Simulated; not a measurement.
# λ, α²F and ρ(T) of Pd (Fm-3m), part 2 of 3

Aim: how strongly do electrons couple to phonons in Pd (Fm-3m), and what resistivity does that give?

DFT PBE, scalar-relativistic, plane waves, PAW.

So far. Step 2 (Relaxation): The largest force is now zero by symmetry and the largest stress component 0.029 GPa, small enough for phonons. The relaxed cell has a = 3.945 Å (conventional setting).

### Step 3. Electron–phonon run: q 6×6×6, k 18×18×18, scattering 24×24×24

Phonons, couplings and the Boltzmann equation in one run.

Input file input.yaml:

```yaml
crystal:
  lattice:
    - [0.0, 1.9723277904, 1.9723277904]
    - [1.9723277904, 0.0, 1.9723277904]
    - [1.9723277904, 1.9723277904, 0.0]
  atoms:
    - { symbol: Pd, position: [0.0, 0.0, 0.0] }
kpoints:
  mp_grid: { grid: [18, 18, 18] }
hamiltonian:
  xc: pbe
scf:
  occupations: { method: methfessel_paxton, width: 0.2 }
output:
  eigenvalues: true
phonons:
  method: dfpt
  qmesh: [6, 6, 6]
  temperatures: { t_max: 1000, t_step: 50 }
  qpath:
    path:
      - [[0.0, 0.0, 0.0], [0.5, 0.0, 0.5], [0.625, 0.25, 0.625]]
      - [[0.375, 0.375, 0.75], [0.0, 0.0, 0.0], [0.5, 0.5, 0.5], [0.5, 0.25, 0.75], [0.5, 0.0, 0.5]]
    npoints: 6
  electrical_resistivity:
    mesh: [24, 24, 24]
    temperatures: [20.0, 50.0, 80.0, 100.0, 150.0, 200.0, 273.0, 300.0, 400.0, 500.0, 600.0, 800.0]
  superconductivity: { mesh: [24, 24, 24] }
```

The run is started by

```bash
$ dft run input.yaml --threads 16 --pin off --max-ram 122880MiB --backend cuda --events-out ev --progress --plain --runs-dir out
```

Numbers of over 12 decimals in the logs are rounded to 6 here.

Log:

```text
[...]
Crystal: 1 atoms, lattice volume = 15.345 Å³
Basis set: ecut = 420 eV, 307 PW (Γ), exchange–correlation on 40×40×40 points (8 copies of the dense FFT grid, shifted against one another)
Bands: 13, of which v1, the nominal top of the filled ones, is band 9 counted from 1 (8 counted from 0)
Symmetry: 48 space group operations
k-points: 195 of 5832
[...]
SCF iter   1: F=—  HF=-6972.852714 eV  |F-HF|=—  |Δ(HF+E_count)|=         —  Δρ=4.61e-3  dr2=1.10e-3  ethr=1.77e-3  ⟨swp⟩=4.7  Hψ=13874  notcnv=0
[...]
SCF iter   2: F=—  HF=-6972.852758 eV  |F-HF|=—  |Δ(HF+E_count)|=   4.47e-5  S|Δr|=    0.00e0  Δρ=2.33e-3  dr2=1.97e-4  ethr=6.10e-6  ⟨swp⟩=1.4  Hψ=4347  notcnv=0
[...]
SCF iter   7: F=-6972.852923 eV  HF=-6972.852923 eV  |F-HF|=1.82e-12  |Δ(HF+E_count)|=  1.90e-10  S|Δr|=    0.00e0  Δρ=2.08e-7  dr2=2.17e-12  ethr=1.00e-12  ⟨swp⟩=3.2  Hψ=11306  notcnv=0
SCF 1 converged in 7 iterations: F = -6972.852923 eV  dr2 = 2.17e-12
[...]
NSCF: frozen V_eff on 195 k-points, pencils in batches of 32, up to order 52
[...]
NSCF: frozen V_eff on 195 k-points
[...]
DFPT response loops at q = (0, 0, 0) (fractional): preconditioner auto → Kerker (q_TF=auto, 2.802 Å⁻¹) (partly filled bands, converged f_vac=0.000); β = 1.00, the filter's whole step (`scf.mixing.beta` (0.50) is not read by the response loops under this deck's `scf.mixing.preconditioner`; to damp them name `kerker` or `kerker_dos`, under which they read `scf.mixing.beta`, and type it under 1.00, their step now; both keys bind the ground state too); Anderson in place of MSR1; while a model of the screening serves, it and β = 1 on shorter waves in the place of filter and β
[...]
SCF 2 converged in 7 iterations: F = -6972.852923 eV  dr2 = 2.22e-12
[...]
SCF converged after 7 iterations
[...]
Hall coefficient in a weak field at 50 K (a third of the trace): -4.145e-11 m³/C (as a tensor it moves by 8.0 % between the two finest meshes); by each state's relaxation time: -3.500e-11 m³/C; by a constant relaxation time: -1.395e-10 m³/C
  mean free path at 80 K (of a tensor a third of its trace): 40.5 nm by what each carries, 24.0 by the Fermi surface alone
[...]
the resistivity times a path that all electrons share, by the Fermi surface of the deck's mesh alone (a third of the trace): 4.244e-16 Ω·m²
  not converged in the mesh (λ; λ_tr; the resistivity at 20 K by 7.44 %; the resistivity at 50 K by 10.31 %; the resistivity at 80 K by 11.06 %; the resistivity at 100 K by 11.00 %; the resistivity at 150 K by 10.29 %; the resistivity at 200 K by 9.58 %; the resistivity at 273 K by 8.87 %; the resistivity at 300 K by 8.71 %; the resistivity at 400 K by 8.38 %; the resistivity at 500 K by 7.98 %; the resistivity at 60 [...]
  vibrations of 216 cells: unjudged by the run; compare a larger repeat
  the changes of the potential over all sites missed a rigid shift's by 0.00 % (the site terms' by 0.00 %)
  at the force constants' own smearing the fine mesh and the k-points of their solves give squared frequencies that differ by 3.9 % of the larger at the most, at (0, 0.3333, -0.3333)
--- Superconductivity: potentials and phonons of a 6×6×6 supercell ---
           mesh         λ    ħω_log (meV)  μ* declared at (meV)
       24×24×24    0.3605          12.070               14.370
       12×12×12    0.3815          12.323               14.540
          6×6×6    0.3034          13.242               15.014
  λ by the species' shares of the modes' patterns: Pd 0.3605
  with the Fermi level up to 26.7 meV (the hardest mode) off, states and modes as they are: density of states 1.1862 to 1.7922 /eV of one spin and cell, λ 0.3141 to 0.4216
  transition temperature on the deck's mesh (K), isotropic and anisotropic, restricted to the Fermi surface (FSR) and over the full bandwidth (FBW), and the last with the density of states resolved in a narrower window:
        μ*   McMillan   Allen–Dynes      iso. FSR      iso. FBW    aniso. FSR    aniso. FBW  narrow window
      0.08      0.534         0.542         0.484         0.486         0.755         0.758          0.756
      0.10      0.307         0.311         0.269         0.270         0.484         0.485          0.485
      0.12      0.156         0.157         0.133         0.133         0.292         0.292          0.292
      0.13      0.104         0.105    none_found    none_found         0.221         0.221          0.221
      0.14      0.066         0.067    none_found    none_found         0.164         0.164          0.164
      0.16      0.022         0.022    none_found    none_found    none_found    none_found     none_found
      0.20      0.001         0.001    none_found    none_found    none_found    none_found     none_found
  none_found: no transition down to 0.1 K
  isotope coefficients −∂ln Tc/∂ln M under μ* = 0.13, the force constants as they are, of the isotropic transitions restricted to the Fermi surface and over the full bandwidth: Pd - and -
  gaps at the Fermi level over the full bandwidth under μ* = 0.1, 0.121 K: 0.029 to 0.204 meV
[...]
not converged in the mesh (λ, the transition temperature): between neighbouring meshes, the two finest first, λ moves by 5.81 % and 20.47 % and the anisotropic transition temperature over the full bandwidth at μ* = 0.13 by 83.92 % and 55.09 %; converged means that the two finest part by at most 2.00 % and 5.00 %
  vibrations of 216 cells: unjudged by the run; compare a larger repeat
[...]
```

Wall time 65 s (1 × NVIDIA GB200 with 16 threads of Arm Neoverse V2, shared host); peak memory 4.5 GiB; 10 min of CPU time.

This step gave:

- zero-point energy: 0.02581 eV/cell
- share of imaginary modes in the plain interpolation between solved wavevectors: 0
- highest frequency, solved or plainly interpolated: 216 cm⁻¹
- Debye temperature (second moment): 270 K
- resistivity at 300 K: 9.604 μΩ cm
- coupling constant λ: 0.3605
- density of states at the Fermi level: 1.382 states/eV a spin and cell
- log mean phonon energy ħω_log: 12.07 meV
- transport coupling constant λ_tr: 0.4785, 0.4785, 0.4785 (xx, yy, zz)
- Drude plasma energy: 7.145, 7.145, 7.145 eV (xx, yy, zz)
- resistivity times mean free path: 4.244, 4.244, 4.244 × 10⁻¹⁶ Ω m² (xx, yy, zz)
- second-moment phonon energy ħω₂: 14.37 meV
- coupling λ by branch: 0.214, 0.102, 0.0446 (branches by rank of frequency)

Some points of the scattering mesh along the symmetry lines, up to three branches each (those of largest λ), at most 39 rows; the frequencies are those of the scattering step, which can differ from the solved and plainly interpolated ones; single rows converge slowly. Mode couplings:

```
    q1      q2      q3  branch  ħω (meV)     λ_q  half width (meV)
0.0417       0  0.0417       1      2.02   0.768            0.0136
0.0417       0  0.0417       2      2.02   0.768            0.0136
0.0417       0  0.0417       3      3.58   0.224            0.0124
 0.125       0   0.125       1      6.12   0.203             0.033
 0.125       0   0.125       2      6.12   0.203             0.033
 0.125       0   0.125       3     10.18   0.215            0.0968
0.2083       0  0.2083       1     10.23   0.114            0.0516
0.2083       0  0.2083       2     10.23   0.114            0.0516
0.2083       0  0.2083       3     15.73   0.207             0.222
0.2917       0  0.2917       1     13.99  0.0807            0.0686
0.2917       0  0.2917       2     13.99  0.0807            0.0686
0.2917       0  0.2917       3     20.63   0.117             0.216
0.4167       0  0.4167       1     17.55   0.046            0.0615
0.4167       0  0.4167       2     17.55   0.046            0.0615
0.4167       0  0.4167       3     24.99  0.0503             0.136
   0.5       0     0.5       1     18.18   0.123             0.176
   0.5       0     0.5       2     18.18   0.123             0.176
   0.5       0     0.5       3     25.81  0.0635             0.184
0.5833  0.1667  0.5833       1     17.43  0.0643            0.0849
0.5833  0.1667  0.5833       2     19.25   0.112              0.18
0.5833  0.1667  0.5833       3      24.8  0.0402             0.107
 0.375   0.375    0.75       1     16.43  0.0781            0.0915
 0.375   0.375    0.75       2     20.81   0.105             0.197
 0.375   0.375    0.75       3     23.58  0.0309            0.0745
 0.125   0.125    0.25       1      4.64   0.654            0.0612
 0.125   0.125    0.25       2      8.51    0.18            0.0565
 0.125   0.125    0.25       3     15.44  0.0695            0.0719
0.0833  0.0833  0.0833       1      2.59   0.497            0.0145
0.0833  0.0833  0.0833       2      2.59   0.497            0.0145
0.0833  0.0833  0.0833       3      6.89   0.192            0.0396
0.2083  0.2083  0.2083       1      6.54   0.226             0.042
0.2083  0.2083  0.2083       2      6.54   0.226             0.042
0.2083  0.2083  0.2083       3     16.12  0.0812            0.0916
0.2917  0.2917  0.2917       1      9.47   0.152             0.059
0.2917  0.2917  0.2917       2      9.47   0.152             0.059
0.2917  0.2917  0.2917       3     21.15  0.0468            0.0908
 0.375   0.375   0.375       1     11.73   0.122             0.073
 0.375   0.375   0.375       2     11.73   0.122             0.073
 0.375   0.375   0.375       3     24.74  0.0387             0.103
```

By its own test the run is not converged in the mesh. λ = 0.360 and 9.60 μΩ cm at 300 K. The run's own test puts 9 % between its two finest meshes on the component of the resistivity at 300 K that moves most, so it is not converged.

### Step 4. Resistivity: q 6×6×6, k 24×24×24, scattering 32×32×32

The next rung changes the k mesh of the density and its response; the scattering mesh, which samples the Fermi surface.

input.yaml, as its differences from that of step 3:

```diff
@@ -8,3 +8,3 @@
 kpoints:
-  mp_grid: { grid: [18, 18, 18] }
+  mp_grid: { grid: [24, 24, 24] }
 hamiltonian:
@@ -25,4 +25,4 @@
   electrical_resistivity:
-    mesh: [24, 24, 24]
+    mesh: [32, 32, 32]
     temperatures: [20.0, 50.0, 80.0, 100.0, 150.0, 200.0, 273.0, 300.0, 400.0, 500.0, 600.0, 800.0]
-  superconductivity: { mesh: [24, 24, 24] }
+  superconductivity: { mesh: [32, 32, 32] }
```

Log:

```text
[...]
Crystal: 1 atoms, lattice volume = 15.345 Å³
Basis set: ecut = 420 eV, 307 PW (Γ), exchange–correlation on 40×40×40 points (8 copies of the dense FFT grid, shifted against one another)
Bands: 13, of which v1, the nominal top of the filled ones, is band 9 counted from 1 (8 counted from 0)
Symmetry: 48 space group operations
k-points: 413 of 13824
[...]
0.20      0.001         0.001    none_found    none_found    none_found    none_found     none_found
  none_found: no transition down to 0.1 K
[...]
not converged in the mesh (the transition temperature): between neighbouring meshes, the two finest first, λ moves by 1.69 % and 3.06 % and the anisotropic transition temperature over the full bandwidth at μ* = 0.13 by 20.56 % and 41.20 %; converged means that the two finest part by at most 2.00 % and 5.00 %
  vibrations of 216 cells: unjudged by the run; compare a larger repeat
[...]
[key lines of the parts left out:]
SCF converged after 7 iterations
```

Run time: 2.1 min. Hardware: 1 × NVIDIA GB200 with 16 threads; peak memory 11 GiB.

Numbers from this step:

```yaml
zero_point_energy: 0.02564 eV/cell
highest_frequency_solved_or_plainly_interpolated: 215.5 cm⁻¹
debye_temperature_second_moment: 269 K
resistivity_at_300_k: 9.914 μΩ cm
coupling_constant_lambda: 0.3594
density_of_states_at_the_fermi_level: 1.372 states/eV a spin and cell
log_mean_phonon_energy_omega_log: 11.89 meV
transport_coupling_constant_lambda_tr: 0.479, 0.479, 0.479 (xx, yy, zz)
drude_plasma_energy: 7.034, 7.034, 7.034 eV (xx, yy, zz)
resistivity_times_mean_free_path: 4.304, 4.304, 4.304 × 10⁻¹⁶ Ω m² (xx, yy, zz)
second_moment_phonon_energy_omega: 14.24 meV
coupling_lambda_by_branch: 0.215, 0.101, 0.0438 (branches by rank of frequency)
```

By its own test the run is not converged in the mesh. λ = 0.359 and 9.91 μΩ cm at 300 K, against 0.360 and 9.60 in the run with q 6×6×6, k 18×18×18, scattering 24×24×24 (-0.3 % and +3.2 %).

### Step 5. Electron–phonon run: q 8×8×8, k 24×24×24, scattering 44×44×44

The next rung changes the q mesh, which sets the reach of the force constants and couplings; the scattering mesh, which samples the Fermi surface.

input.yaml, as its differences from that of step 4:

```diff
@@ -17,3 +17,3 @@
   method: dfpt
-  qmesh: [6, 6, 6]
+  qmesh: [8, 8, 8]
   temperatures: { t_max: 1000, t_step: 50 }
@@ -25,4 +25,4 @@
   electrical_resistivity:
-    mesh: [32, 32, 32]
+    mesh: [44, 44, 44]
     temperatures: [20.0, 50.0, 80.0, 100.0, 150.0, 200.0, 273.0, 300.0, 400.0, 500.0, 600.0, 800.0]
-  superconductivity: { mesh: [32, 32, 32] }
+  superconductivity: { mesh: [44, 44, 44] }
```

Log:

```text
[...]
Crystal: 1 atoms, lattice volume = 15.345 Å³
Basis set: ecut = 420 eV, 307 PW (Γ), exchange–correlation on 40×40×40 points (8 copies of the dense FFT grid, shifted against one another)
Bands: 13, of which v1, the nominal top of the filled ones, is band 9 counted from 1 (8 counted from 0)
Symmetry: 48 space group operations
k-points: 413 of 13824
[...]
0.13      0.095         0.096    none_found    none_found         0.208         0.208          0.208
      0.14      0.060         0.060    none_found    none_found         0.154         0.154          0.154
      0.16      0.019         0.019    none_found    none_found    none_found    none_found     none_found
      0.20      0.000         0.000    none_found    none_found    none_found    none_found     none_found
  none_found: no transition down to 0.1 K
[...]
vibrations of 512 cells: unjudged by the run; compare a larger repeat
[...]
[key lines of the parts left out:]
SCF converged after 7 iterations
```

Wall time 7.3 min (1 × NVIDIA GB200 with 16 threads); peak memory 43 GiB.

This step gave:

| Quantity | Value |
| --- | --- |
| zero-point energy | 0.02565 eV/cell |
| resistivity at 300 K | 9.873 μΩ cm |
| coupling constant λ | 0.3578 |
| density of states at the Fermi level | 1.373 states/eV a spin and cell |
| log mean phonon energy ħω_log | 11.87 meV |
| transport coupling constant λ_tr | 0.4757, 0.4757, 0.4757 (xx, yy, zz) |
| Drude plasma energy | 7.071, 7.071, 7.071 eV (xx, yy, zz) |
| resistivity times mean free path | 4.296, 4.296, 4.296 × 10⁻¹⁶ Ω m² (xx, yy, zz) |
| second-moment phonon energy ħω₂ | 14.22 meV |
| coupling λ by branch | 0.215, 0.0997, 0.0433 (branches by rank of frequency) |

Solved on the 8×8×8 mesh alone; all other wavevectors are interpolated. The phonon branches at the labelled points (cm⁻¹):

```
    point  branch 1  branch 2  branch 3
        Γ         0         0         0
  halfway        98        98       148
        X       146       146       208
  halfway       143       151       204
        U       132       169       190
jump to K       132       169       190
  halfway        63       105       166
        Γ         0         0         0
  halfway        65        65       152
        L       105       105       216
  halfway       114       142       200
        W       136       176       176
  halfway       141       154       199
        X       146       146       208
```

The phonon branches as a text plot (rows in cm⁻¹):

```
    211 |           ***                        *******         **
    202 |         **   **                             *      **
    193 |                **                            **   *
    184 |       **         ****              **          * *
    175 |                                                **
    166 |                ****  ***                         *
    157 |               *                              **   **
    148 |     **    ****                    *                 ***
    139 |         **   ***   **                       *   *****
    130 |                 *                              *
    121 |       **                **                ** **
    112 |                  **                      ****
    103 |   **                 ***        **   *****
     94 |     **             **
     85 |                                    **
     76 |
     67 |   **                 *******      *
     58 | **                            **
     49 |
     40 |                         **      **
     31 | **                        **
     22 |                           **  **
     13 |
      4 |*                            **
         Γ           X  U|K            Γ         L        W     X
```

By its own test the run is not converged in the mesh. λ = 0.358 and 9.87 μΩ cm at 300 K, against 0.359 and 9.91 in the run with q 6×6×6, k 24×24×24, scattering 32×32×32 (-0.4 % and -0.4 %).

[end of part 2 of 3]

[Logs are printed without paths, hosts, clocks, repeated set-up lines and the standing remarks that a program may print on its own settings, such as how far it seeks lower states.]

[Hosts, paths, dates, database ids (printed as entryN), source tags and the programs' standing remarks are cut or masked in the printed files.]
